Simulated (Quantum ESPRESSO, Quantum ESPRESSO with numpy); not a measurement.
# Calculated records

### What limits the mobility in CdH2 (invented, CdI2 type)

It takes space group P-3m1 (No. 164, trigonal). The conventional cell has a = 3.170 Å, b = 3.170 Å, c = 5.156 Å, α = 90.00°, β = 90.00°, γ = 120.00°. Nearest to Cd lie 6 H at 2.09 Å. H has 3 Cd at 2.09 Å nearest. Farther neighbours are not listed.

```yaml
method: DFT PBE, scalar-relativistic, plane waves, SG15 norm-conserving pseudopotentials
program: Quantum ESPRESSO 7.5 and Quantum ESPRESSO with numpy post-processing
settings_of_one_run: cutoff 60 Ry, 9×9×4 k-mesh, fixed occupations, acoustic sum rule “simple”, q direction (0, 0, 1)
notes: The structure was built from a prototype and need not be the compound’s stable phase. Two models stand side by side: the polaron model dresses the carrier and counts polar modes alone, while the relaxation-time model keeps the bare mass and adds acoustic and impurity scattering, so their mobilities need not agree. Hellwarth’s formula also reads low where kT is well under the phonon energy, by about 3kT/2ħω. These are closed-form models on parabolic, isotropic bands, good for trends. They leave out intervalley, optical deformation and piezoelectric scattering, so where polar coupling is weak the mobilities can be several times too high, for holes up to ten times. Semilocal functionals usually give gaps that are too small, and light masses that are too light along with them. Spin–orbit coupling is left out, which can shift and split bands of the heavier elements. The structure was built on a prototype and is not known to exist; its stability against other structures was not tested.
electron_polaron: α = 1.17, binding 121 meV, Hellwarth mobility (polar modes) 191 cm²/Vs at 300 K
hole_polaron: α = 1.49, binding 154 meV, Hellwarth mobility (polar modes) 72.3 cm²/Vs at 300 K
electron_mobility_model_300_k_1e17_cm_minus3: 479 cm²/Vs
hole_mobility_model_300_k_1e17_cm_minus3: 259 cm²/Vs
electron_hydrogenic_level: 2.94 meV, effective-mass donor or acceptor, conductivity mass and static constant
electron_bohr_radius: 63.5 Å
hole_hydrogenic_level: 5.68 meV, effective-mass donor or acceptor, conductivity mass and static constant
hole_bohr_radius: 32.9 Å
froehlich_estimate_of_the_gap_shift: -270 meV, zero-point, weak-coupling estimate
wannier_exciton_binding: 83.2, 1.94 meV, with eps_inf and with eps_static
```

Both carriers couple with intermediate strength, and form large polarons of raised mass. The continuum model cannot tell whether a carrier traps itself on a few atoms, as holes do in many halides and oxides.

Measured cost of this study's runs, whether or not they are used above (PBE, CdH2, 3 atoms, cutoff 60 Ry), on shared hosts:

| program | run | k-mesh | dense mesh | hardware | runs | wall time |
| --- | --- | --- | --- | --- | --- | --- |
| Quantum ESPRESSO's pw.x | SCF | 6×6×4 | – | 4 MPI ranks of Arm Neoverse V1 | 1 | 4 s |
| Quantum ESPRESSO's pw.x | cell relaxation | 9×9×4 | – | 4 MPI ranks of Arm Neoverse V1 | 1 | 1.8 min |
| Quantum ESPRESSO's pw.x | SCF | 9×9×4 | – | 4 MPI ranks of Arm Neoverse V1 | 1 | 6.5 s |
| Quantum ESPRESSO's pw.x | states at fixed density | 18×18×8 | 18×18×8 | 4 MPI ranks of Arm Neoverse V1 | 1 | 27 s |
| Quantum ESPRESSO's pw.x | bands at fixed density | – | – | 4 MPI ranks of Arm Neoverse V1 | 10 | 0.96 to 11 s each |
| Quantum ESPRESSO's pw.x | relaxation of atoms | 9×9×4 | – | 4 MPI ranks of Arm Neoverse V1 | 6 | 21 to 48 s each |
| Quantum ESPRESSO's ph.x | phonons by linear response | 9×9×4 | – | 4 MPI ranks of Arm Neoverse V1 | 1 | 2.5 min |
| Quantum ESPRESSO's dynmat.x | zone-centre modes, IR and Raman | 9×9×4 | – | 1 thread of Arm Neoverse V1 | 3 | 0.45 to 0.46 s each |

Each time is that of one step. Some steps read the files of earlier runs, which need not all be listed here.

[Launcher and loader lines and one remark on files are left out of these logs.]

[Logs are printed without paths, hosts, clocks, repeated set-up lines and the standing remarks that a program may print on its own settings, such as how far it seeks lower states.]

[Hosts, paths, dates, database ids (printed as entryN), source tags and the programs' standing remarks are cut or masked in the printed files.]
